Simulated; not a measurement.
# Starting-point dependence of the GW gap of Te2Mo (P6_3/mmc)

Aim: G0W0 for Te2Mo (P6_3/mmc) on several starting functionals, at one mesh, band count and screening cutoff.

Main program and level: unnamed code; G0W0 on several functionals, plane waves, PAW.

In doubt: masses and optical values from hybrid runs of this build are listed as unsure (step 4), which bears on the screening that GW takes from such a start.

## Step 1: The starting structure

Symmetry: P6_3/mmc, No. 194, hexagonal system. The conventional cell has a = 3.518 Å, b = 3.518 Å, c = 13.974 Å, α = 90.00°, β = 90.00°, γ = 120.00°. Te has 3 Mo at 2.72 Å nearest. Mo has 6 Te at 2.72 Å nearest. Farther neighbours and most contacts between anions are not listed.

The cell and positions come from the Crystallography Open Database and are kept as given unless a step says otherwise. Spin-orbit coupling is left out unless a step names it.

## Step 2: G0W0 on LDA

Now the one-shot GW correction: screening in the RPA, then the self-energy of the levels asked for. This step takes PAW set soft_1 files.

This step: G0W0 on LDA, plane waves, PAW; PAW set soft_1.

The input, input.yaml:

```yaml
crystal:
  lattice:
    - [3.5182, 0.0, 0.0]
    - [-1.7591, 3.0468505756, 0.0]
    - [0.0, 0.0, 13.9736]
  atoms:
    - { symbol: Te, position: [0.3333333333, 0.6666666667, 0.621] }
    - { symbol: Te, position: [0.6666666667, 0.3333333333, 0.121] }
    - { symbol: Te, position: [0.3333333333, 0.6666666667, 0.879] }
    - { symbol: Te, position: [0.6666666667, 0.3333333333, 0.379] }
    - { symbol: Mo, position: [0.3333333333, 0.6666666667, 0.25] }
    - { symbol: Mo, position: [0.6666666667, 0.3333333333, 0.75] }
kpoints:
  mp_grid: { grid: [6, 6, 2] }
hamiltonian:
  xc: lda
  pseudopotentials: { kind: paw, paw: { folder: soft_1 }, xc_functional: pbe }
scf:
  occupations: { method: fixed }
gw:
  n_empty_bands: 340
  ecut_chi: 100
  qp_bands: [v2, c2]
  qp_kpoints: band_edges
  screening: { model: contour_deformation }
```

Command:

```sh
dft run input.yaml --threads 2 --pin off --max-ram 73728MiB --backend cuda --events-out ev --progress --plain --runs-dir out --devices 1 --max-vram 13GiB
```

Numbers of over 12 decimals in the logs are rounded to 6 here.

The log of the run:

```text
GPUs: using 1 of 1 available (devices: 1).
Engine: dft, x86_64-unknown-linux-gnu
Pseudopotentials: kind: paw
Pseudopotential: Te, paw, valence charge 16, recommended cutoff 420 eV (normal), soft_1/Te.paw
Pseudopotential: Mo, paw, valence charge 14, recommended cutoff 420 eV (normal), soft_1/Mo.paw
Functional definition: SPW92
  exchange = slater_x
  correlation = pw_c
device memory: the entry about to start is reckoned to put 1.9 GiB on a device that reports 51.5 GiB free (of which the cap on the GPU budget leaves the run 13.0 GiB)
GPU FFT provider: cuFFT
GPU libraries: cuBLAS 13.8.2, cuFFT 12.4.0, cuSOLVER 12.3.4
Crystal: 6 atoms, lattice volume = 149.789 Å³
Basis set: ecut = 420 eV, 2909 PW (Γ)
Bands: 56, of which v1, the nominal top of the filled ones, is band 46 counted from 1 (45 counted from 0)
Symmetry: 24 space group operations
Space group: P63/mmc (ITA 194), of the structure as read, at distance tolerance 5.3e-5 Å
k-points: 14 of 72
Non-local potential: Te, projectors of the file, l = 0: 2, l = 1: 2, l = 2: 2, l = 3: 1
Non-local potential: Mo, projectors of the file, l = 0: 3, l = 1: 2, l = 2: 2, l = 3: 1
PAW form: soft (Blöchl's): semilocal exchange-correlation on the pseudo side does not see the compensation charge
PAW frozen core: Te, regenerated for the run's functional, and the local potential with it (the file was generated under x = pbe(κ = 0.804, μ = 0.219515), c = pbe(β = 0.066725))
PAW frozen core: Mo, regenerated for the run's functional, and the local potential with it (the file was generated under x = pbe(κ = 0.804, μ = 0.219515), c = pbe(β = 0.066725))
PAW one-centre angular grid: Te, 590 points (default); XC on 64 Gauss nodes
PAW one-centre angular grid: Mo, 590 points (default); XC on 64 Gauss nodes
Initial density: superposition of atomic densities (chi_scale 0.1, normalization cell, long waves kept (reshape's long-wave potential 0.01 eV rms))
Initial wavefunctions: pseudopotential atomic-orbital guess
GPU buffer pool allocated for 55296 grid points (all kernels)
GPU transforms: local potential and band sums: pruned to the plane-wave sphere, on 24×24×96
Functional: x = slater, c = lda
SCF iter   1: F=—  HF=-36998.302292 eV  |F-HF|=—  |Δ(HF+E_count)|=         —  Δρ=5.69e-2  dr2=7.11e0  ethr=3.10e-3  ⟨swp⟩=5.0  Hψ=2548  notcnv=0  defer=95
preconditioner: auto → Resta (q_TF=auto, 2.515 Å⁻¹)  ε∞=6.3  [insulator: Δε(μ)=0.750 eV  Ē_g=7.884 eV  n_scr=52 (ndim 8)  ℏωp=18.2 eV  f_vac=0.007  ε∞_Penn≈6.3]
SCF iter   2: F=—  HF=-36996.988332 eV  |F-HF|=—  |Δ(HF+E_count)|=    1.31e0  Δρ=2.16e-2  dr2=2.67e0  ethr=3.10e-3  ⟨swp⟩=3.0  Hψ=1391  notcnv=0  defer=95
SCF iter   3: F=—  HF=-36996.685054 eV  |F-HF|=—  |Δ(HF+E_count)|=   3.03e-1  Δρ=1.38e-2  dr2=4.25e-1  ethr=2.91e-3  ⟨swp⟩=2.0  Hψ=874  notcnv=0  defer=88
SCF iter   4: F=—  HF=-36996.561775 eV  |F-HF|=—  |Δ(HF+E_count)|=   1.23e-1  Δρ=1.86e-3  dr2=7.27e-3  ethr=4.62e-4  ⟨swp⟩=2.3  Hψ=1071  notcnv=0  defer=105
SCF iter   5: F=—  HF=-36996.561223 eV  |F-HF|=—  |Δ(HF+E_count)|=   5.52e-4  Δρ=6.52e-4  dr2=1.06e-3  ethr=7.90e-6  ⟨swp⟩=2.0  Hψ=1119  notcnv=0  defer=109
SCF iter   6: F=—  HF=-36996.561096 eV  |F-HF|=—  |Δ(HF+E_count)|=   1.27e-4  Δρ=1.92e-4  dr2=1.18e-4  ethr=1.15e-6  ⟨swp⟩=2.0  Hψ=979  notcnv=0  defer=110
SCF iter   7: F=—  HF=-36996.561093 eV  |F-HF|=—  |Δ(HF+E_count)|=   2.76e-6  Δρ=4.74e-5  dr2=4.35e-6  ethr=1.28e-7  ⟨swp⟩=2.6  Hψ=1130  notcnv=0  defer=76
SCF iter   8: F=—  HF=-36996.561094 eV  |F-HF|=—  |Δ(HF+E_count)|=   1.08e-6  Δρ=1.33e-5  dr2=2.89e-7  ethr=4.73e-9  ⟨swp⟩=3.0  Hψ=1388  notcnv=0  defer=40
SCF iter   9: F=-36996.561094 eV  HF=-36996.561094 eV  |F-HF|=5.11e-9  |Δ(HF+E_count)|=   4.02e-8  Δρ=3.64e-6  dr2=1.64e-8  ethr=1.09e-10  ⟨swp⟩=11.4  Hψ=3034  notcnv=0
SCF 1 converged in 9 iterations: F = -36996.561094 eV  dr2 = 1.64e-8
  greatest PAW one-centre occupation: 0.999 electrons in one spin orbital (limit 2), on the Te atom at site 3 (counted from 0), in its partial waves of l = 2
device memory: the entry about to start is reckoned to put 2.3 GiB (of the 2.3 GiB reckoned in all, the device holds 0.1 GiB already) on a device that reports 51.5 GiB free (of which the cap on the GPU budget leaves the run 13.0 GiB)
NSCF: frozen V_eff on 14 k-points
the band table was solved once the SCF had ended and its energy, with any forces and stress, was formed, with the checks that follow a solve (3188 applications of the Hamiltonian). They found nothing against the state; the energy, forces and stress were not computed again (output.eigenvalues in the input reference)
device memory: the entry about to start is reckoned to put 3.2 GiB on a device that reports 57.9 GiB free (of which the cap on the GPU budget leaves the run 13.0 GiB)
NSCF: frozen V_eff on 14 k-points
G₀W₀ screening: q 1/14
[... further progress lines ...]
SCF converged after 9 iterations
Free energy (F): -36996.561094 eV
Harris-Foulkes:  -36996.561094 eV  (|F-HF|=5.11e-9)
Internal energy: -36996.561094 eV  (E = F + TS)
E sigma→0 (E₀):  -36996.561094 eV
Fermi energy:    12.144025 eV
--- Per-component energies (eV) ---
  E_band       = -1168.079686
  E_kinetic    = 1541.769356
  E_local      = -8878.228222  (includes V_loc(G=0)·N_el)
  E_nonlocal   = 597.428113
  E_hartree    = 4173.312915
  E_xc         = -839.282432
  E_vxc        = -850.199547  (∫ρ·V_xc dr)
  E_paw        = -24278.599800  (= ΣΔE_a)
  E_vpaw       = -1925.474277  (= ΣTr[D̂ρ^β])
  E_aug_tail   = 0.000391  (compensation charges beyond the density's cutoff)
  E_ewald      = -9316.621616
  E_core_change = 3.660200  (= ΣΔE_core)
  E_smearing   = -0.000000  (= −TS)
  E_closure    = -0.000000  (closes the sum)
  Σ components = -36996.561094   (vs F -36996.561094, Δ=0.00e0)
--- Band table (eV; the first three rows and the last of 14) ---
  k-point 0: bands = [... 42 lower, 11.1285, 11.1285, 11.8308, 12.1440, 15.0257, 15.0257, 15.1576, 15.1576, ... 6 higher]
  k-point 1: bands = [... 42 lower, 11.1109, 11.1109, 12.0657, 12.0657, 15.0630, 15.0630, 15.0630, 15.0630, ... 6 higher]
  k-point 2: bands = [... 42 lower, 10.9206, 11.1534, 11.6980, 11.8720, 13.9096, 14.1834, 14.2234, 14.4606, ... 6 higher]
  k-point 13: bands = [... 42 lower, 10.1563, 10.1563, 11.9200, 11.9200, 13.1035, 13.1035, 13.7601, 13.7601, ... 6 higher]
--- G₀W₀: contour deformation, 7 samples at zero and on the imaginary axis and 1 off it, 72 q-points, 340 empty bands' worth ---
  eigenvalues of the whole cell's RPA ε∞ on this k-mesh (on a slab, of 1 + 4πα/V) = 11.0283, 20.0666, 20.0666; static W/v taken at q = 0 is 0.052865
  gw.qp_kpoints: band_edges: 13 of 14 stored k-points solved, in 1 pass; an edge of the gap read off the rows below is read off those points alone
    valence top: of the k-points left out ik 5 came nearest to being solved in a further pass, in band 46 (counted from 1, as in the quasiparticle table): it holds the edge there only if its correction is more favourable than any solved in that band by at least 0.784 eV; those differ by 0.424 eV
    conduction bottom: of the k-points left out ik 5 came nearest to being solved in a further pass, in band 47 (counted from 1, as in the quasiparticle table): it holds the edge there only if its correction is more favourable than any solved in that band by at least 0.515 eV; those differ by 0.224 eV
    ik  band        ε_KS         Σx   Σc(E_QP)       V_xc       Z   E_QP_lin       E_QP  E_QP is
     0    45     11.8308   -16.2679     1.0972   -15.0807  0.7660    11.7406    11.7408  root
     0    46     12.1440   -18.8191     0.3397   -18.7943  0.7257    12.4577    12.4589  root
     0    47     15.0257   -12.6839    -4.0759   -17.2139  0.7294    15.4868    15.4797  root
     0    48     15.0257   -12.6839    -4.0759   -17.2139  0.7294    15.4868    15.4797  root
     1    45     12.0657   -18.2178     0.5355   -17.9079  0.7345    12.2906    12.2913  root
     1    46     12.0657   -18.2178     0.5355   -17.9079  0.7345    12.2906    12.2913  root
     1    47     15.0630   -12.6592    -4.1027   -17.2073  0.7271    15.5152    15.5084  root
     1    48     15.0630   -12.6592    -4.1027   -17.2073  0.7271    15.5152    15.5084  root
     2    45     11.6980   -18.6344     0.6476   -18.2767  0.7232    11.9865    11.9879  root
     2    46     11.8720   -16.3466     1.0277   -15.2523  0.7665    11.8053    11.8054  root
     2    47     13.9096   -13.0897    -4.0008   -17.5732  0.7285    14.4010    14.3922  root
     2    48     14.1834   -13.5637    -4.0526   -18.1970  0.7407    14.7744    14.7640  root
     3    45     11.7473   -17.9073     0.7628   -17.3250  0.7367    11.9272    11.9278  root
     3    46     11.7473   -17.9073     0.7628   -17.3250  0.7367    11.9272    11.9278  root
     3    47     14.0722   -13.3204    -4.0331   -17.8562  0.7285    14.5846    14.5748  root
     3    48     14.0722   -13.3204    -4.0331   -17.8562  0.7285    14.5846    14.5748  root
     4    45     11.2412   -17.9207     1.1718   -16.8870  0.7311    11.3788    11.3793  root
     4    46     11.3877   -18.2673     1.0348   -17.4159  0.7309    11.5704    11.5711  root
     4    47     13.2378   -14.0176    -3.9994   -18.5826  0.7211    13.8121    13.8034  root
     4    48     13.6281   -14.3823    -3.9046   -18.8214  0.7185    14.1720    14.1625  root
     6    45     11.5408   -16.5962     1.0709   -15.5277  0.7542    11.5432    11.5432  root
     6    46     11.8317   -17.0614     0.9218   -16.1874  0.7559    11.8795    11.8795  root
     6    47     13.3996   -16.0324    -4.1566   -20.8580  0.7015    14.0835    14.0686  root
     6    48     13.4578   -15.7684    -4.1952   -20.6151  0.7026    14.1239    14.1093  root
[...]
12    45     11.8233   -17.8208     0.3589   -17.7758  0.7173    12.1358    12.1372  root
    12    46     12.0652   -18.5409     0.1956   -18.7030  0.7173    12.4214    12.4229  root
    12    47     13.0968   -15.3133    -3.9546   -19.8823  0.7101    13.7213    13.7113  root
    12    48     13.0968   -15.3133    -3.9546   -19.8823  0.7101    13.7213    13.7113  root
    13    45     11.9200   -18.0356     0.2720   -18.0956  0.7179    12.2504    12.2519  root
    13    46     11.9200   -18.0356     0.2720   -18.0956  0.7179    12.2504    12.2519  root
    13    47     13.1035   -15.3082    -3.9580   -19.8796  0.7102    13.7268    13.7169  root
    13    48     13.1035   -15.3082    -3.9580   -19.8796  0.7102    13.7268    13.7169  root
```

Wall time 47 s (1 × NVIDIA H100 80GB HBM3 (shared by 6 runs) with 2 threads of AMD EPYC 7R13 (Zen 3), shared host); peak memory 1.7 GiB.

This step gave:

```yaml
bands_summed: 386
rpa_eps_infinity_on_this_mesh_eigenvalues: 11.03, 20.07, 20.07
plane_waves_in_the_screening_matrix: 329
q_points_in_the_mesh: 72
g0w0_gap_on_the_mesh: 0.9741 eV
k_of_the_valence_top: 0, 0, 0
k_of_the_conduction_bottom: 0.1667, 0.1667, 0
starting_gap_on_the_mesh: 0.7960 eV
z_at_the_valence_top: 0.7257
z_at_the_conduction_bottom: 0.7383
least_direct_g0w0_gap_on_the_computed_points: 1.288 eV
```

The gap on the mesh goes from 0.80 eV to 0.97 eV, a correction of +0.18 eV. Between the two edge states, bare exchange in place of the xc potential would open the gap by 4.06 eV, and correlation takes back 3.88 eV.

## Step 3: G0W0 on PBE

One-shot GW remembers its start. Another functional's orbitals and levels show by how much.

This step: G0W0 on PBE, plane waves, PAW; PAW set soft_1.

input.yaml, as its differences from that of step 2:

```diff
@@ -15,4 +15,4 @@
 hamiltonian:
-  xc: lda
-  pseudopotentials: { kind: paw, paw: { folder: soft_1 }, xc_functional: pbe }
+  xc: pbe
+  pseudopotentials: { kind: paw, paw: { folder: soft_1 } }
 scf:
```

The log of the run:

```text
GPUs: using 1 of 1 available (devices: 1).
[...]
GPU FFT provider: cuFFT
GPU libraries: cuBLAS 13.8.2, cuFFT 12.4.0, cuSOLVER 12.3.4
Crystal: 6 atoms, lattice volume = 149.789 Å³
Basis set: ecut = 420 eV, 2909 PW (Γ)
Bands: 56, of which v1, the nominal top of the filled ones, is band 46 counted from 1 (45 counted from 0)
Symmetry: 24 space group operations
[...]
k-points: 14 of 72
[...]
GPU buffer pool allocated for 55296 grid points (all kernels)
[...]
SCF iter   1: F=—  HF=-37835.277720 eV  |F-HF|=—  |Δ(HF+E_count)|=         —  Δρ=5.47e-2  dr2=6.43e0  ethr=3.10e-3  ⟨swp⟩=5.0  Hψ=2550  notcnv=0  defer=95
[...]
SCF iter   9: F=-37833.847363 eV  HF=-37833.847363 eV  |F-HF|=7.29e-9  |Δ(HF+E_count)|=   4.74e-7  Δρ=4.86e-6  dr2=2.98e-8  ethr=1.09e-10  ⟨swp⟩=11.6  Hψ=3206  notcnv=0
SCF 1 converged in 9 iterations: F = -37833.847363 eV  dr2 = 2.98e-8
[...]
NSCF: frozen V_eff on 14 k-points
[...]
G₀W₀ screening: q 1/14
[... further progress lines ...]
SCF converged after 9 iterations
Free energy (F): -37833.847363 eV
[...]
Internal energy: -37833.847363 eV  (E = F + TS)
E sigma→0 (E₀):  -37833.847363 eV
Fermi energy:    12.459033 eV
[...]
--- Band table (eV; the first three rows and the last of 14) ---
  k-point 0: bands = [... 42 lower, 11.4458, 11.4458, 12.1360, 12.4590, 15.3632, 15.3632, 15.4961, 15.4961, ... 6 higher]
  k-point 1: bands = [... 42 lower, 11.4282, 11.4282, 12.3779, 12.3779, 15.4009, 15.4009, 15.4009, 15.4009, ... 6 higher]
  k-point 2: bands = [... 42 lower, 11.2319, 11.4698, 12.0142, 12.1763, 14.2634, 14.5308, 14.5575, 14.7996, ... 6 higher]
  k-point 13: bands = [... 42 lower, 10.4647, 10.4647, 12.2496, 12.2496, 13.4386, 13.4386, 14.0857, 14.0857, ... 6 higher]
[...]
0    45     12.1360   -16.2208     1.1836   -14.7019  0.7663    11.7985    11.8007  root
     0    46     12.4590   -18.8309     0.4198   -18.5248  0.7262    12.5726    12.5729  root
     0    47     15.3632   -12.6050    -3.9860   -16.8101  0.7299    15.5837    15.5823  root
     0    48     15.3632   -12.6050    -3.9860   -16.8101  0.7299    15.5837    15.5823  root
     1    45     12.3779   -18.2160     0.6173   -17.6139  0.7349    12.3930    12.3930  root
     1    46     12.3779   -18.2160     0.6173   -17.6139  0.7349    12.3930    12.3930  root
     1    47     15.4009   -12.5790    -4.0122   -16.8018  0.7277    15.6129    15.6115  root
     1    48     15.4009   -12.5790    -4.0122   -16.8018  0.7277    15.6129    15.6115  root
[...]
13    45     12.2496   -18.0650     0.3437   -17.8521  0.7184    12.3802    12.3805  root
    13    46     12.2496   -18.0650     0.3437   -17.8521  0.7184    12.3802    12.3805  root
    13    47     13.4386   -15.3377    -3.8766   -19.6430  0.7108    13.8717    13.8673  root
    13    48     13.4386   -15.3377    -3.8766   -19.6430  0.7108    13.8717    13.8673  root
```

Elapsed: 35 s, on 1 × NVIDIA H100 80GB HBM3 (shared by 6 runs) with 2 threads; peak memory 1.7 GiB; 42 s of CPU time.

This step gave:

- bands summed: 386
- RPA ε∞ on this mesh (eigenvalues): 10.70, 19.78, 19.78
- plane waves in the screening matrix: 329
- q-points in the mesh: 72
- G0W0 gap on the mesh: 0.9828 eV
- k of the valence top: 0, 0, 0
- k of the conduction bottom: 0.1667, 0.1667, 0
- starting gap on the mesh: 0.8263 eV
- Z at the valence top: 0.7262
- Z at the conduction bottom: 0.7387
- least direct G0W0 gap on the computed points: 1.310 eV

Against the run with 6×6×2 mesh, 340 empty bands, screening to 100 eV, PAW set soft_1 files on LDA, the gap moves by +0.009 eV, while the start moved by +0.03 eV.

## Step 4: G0W0 on HSE06

This step: G0W0 on HSE06, plane waves, PAW; PAW set soft_1.

input.yaml, as its differences from that of step 3:

```diff
@@ -15,3 +15,3 @@
 hamiltonian:
-  xc: pbe
+  xc: hse06
   pseudopotentials: { kind: paw, paw: { folder: soft_1 } }
```

The log of the run:

```text
GPUs: using 1 of 1 available (devices: 1).
[...]
davidson cushion auto → on  (no smearing: the cushion is to keep the highest requested band from converging to the state above it; pin scf.eigensolver.cushion to override)
[...]
GPU FFT provider: cuFFT
GPU libraries: cuBLAS 13.8.2, cuFFT 12.4.0, cuSOLVER 12.3.4
Crystal: 6 atoms, lattice volume = 149.789 Å³
Basis set: ecut = 420 eV, 2909 PW (Γ)
[...]
1    47     15.6789   -12.4165    -3.9121   -16.3770  0.7570    15.7273    15.7272  root
     1    48     15.6789   -12.4165    -3.9121   -16.3770  0.7570    15.7273    15.7272  root
[...]
13    45     11.9426   -17.9442     0.3358   -17.8544  0.7470    12.1880    12.1886  root
    13    46     11.9426   -17.9442     0.3358   -17.8544  0.7470    12.1880    12.1886  root
    13    47     13.5593   -15.1021    -3.7668   -19.1153  0.7400    13.8066    13.8057  root
    13    48     13.5593   -15.1021    -3.7668   -19.1153  0.7400    13.8066    13.8057  root
[key lines of the parts left out:]
Free energy (F): -37855.551831 eV
Fermi energy:    12.149155 eV
```

Run time: 2 min. Hardware: 1 × NVIDIA H100 80GB HBM3 (shared by 6 runs) with 2 threads; peak memory 2.2 GiB; 2.3 min of CPU time.

This step gave:

```yaml
bands_summed: 386
rpa_eps_infinity_on_this_mesh_eigenvalues: 8.269, 15.13, 15.13
plane_waves_in_the_screening_matrix: 329
g0w0_gap_on_the_mesh: 1.150 eV
k_of_the_valence_top: 0, 0, 0
k_of_the_conduction_bottom: 0.1667, 0.1667, 0
starting_gap_on_the_mesh: 1.238 eV
least_direct_g0w0_gap_on_the_computed_points: 1.444 eV
```

Against the run with 6×6×2 mesh, 340 empty bands, screening to 100 eV, PAW set soft_1 files on PBE, the gap moves by +0.17 eV, while the start moved by +0.41 eV.

[end of part 1 of 2]

[Paths, hosts, dates, memory and timing lines, banners, echoed tables and standing remarks are left out of the program output.]

[Logs are printed without paths, hosts, clocks, repeated set-up lines and the standing remarks that a program may print on its own settings, such as how far it seeks lower states.]

[Runs of the session that timed out or met a known fault of the program may be left out.]

[Cells called generated may have been cut or substituted from an entry of the Crystallography Open Database or the Materials Project.]

[Hosts, paths, dates, database ids (printed as entryN), source tags and the programs' standing remarks are cut or masked in the printed files.]
